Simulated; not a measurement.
# Calculated records

**linear Ta chain under tension and compression**

The cell holds 1 atom: 1 Ta. Its edges and angles: a = 7.500 Å, b = 7.500 Å, c = 2.424 Å, α = 90.0°, β = 90.0°, γ = 90.0°. Vacuum lies along a and b. The structure's axis is c.

```yaml
method: DFT PBE, plane waves, PAW; relaxation of a chain's period (and 2 further levels or steps)
program: unnamed code
settings_of_one_run: cutoff 420 eV, 1×1×26 k-mesh, Fermi-Dirac occupations, smearing width 0.05 eV, collinear spin, starting moments 2 μB
cost: 11 runs, 4.3 min in all on 4 threads of Arm Neoverse V2, shared host (the runs of this entry)
notes: The run is spin-polarised, with a total moment of 1.14 μB a cell (absolute 1.14). Values taken over the cell’s volume include its vacuum. Spin-orbit coupling is left out. Spin-orbit coupling is left out, which matters for the bands of heavy atoms. No search over magnetic orders was made; another may lie lower. For the perfect chain only parallel moments were started; its antiparallel and spiral orders were not tested. The lead’s cell of one atom keeps the chain straight and evenly spaced; a zigzag or dimerised form may lie lower.
relaxed_cell_length: 2.424 Å
conductance_at_period_x_0p88: 6.00 G₀
conductance_at_period_x_1p0: 5.17 G₀
conductance_at_period_x_1p13: 5.00 G₀
conductance_at_period_x_1p3: 3.00 G₀
absolute_moment_at_period_x_0p88: 0 μB
absolute_moment_at_period_x_1p0: 0.912 μB
absolute_moment_at_period_x_1p3: 3.69 μB
```

In these runs no moment survives at the shortest period, and one is present from a factor of 1.0 on: longer bonds narrow the bands, which favours exchange splitting. The conductance goes from 6.00 G₀ at the shortest period to 3.00 G₀ at the longest, while the magnetic state changes too.

[Logs are printed without paths, hosts, clocks, repeated set-up lines and the standing remarks that a program may print on its own settings, such as how far it seeks lower states.]

[Hosts, paths, dates, database ids (printed as entryN), source tags and the programs' standing remarks are cut or masked in the printed files.]
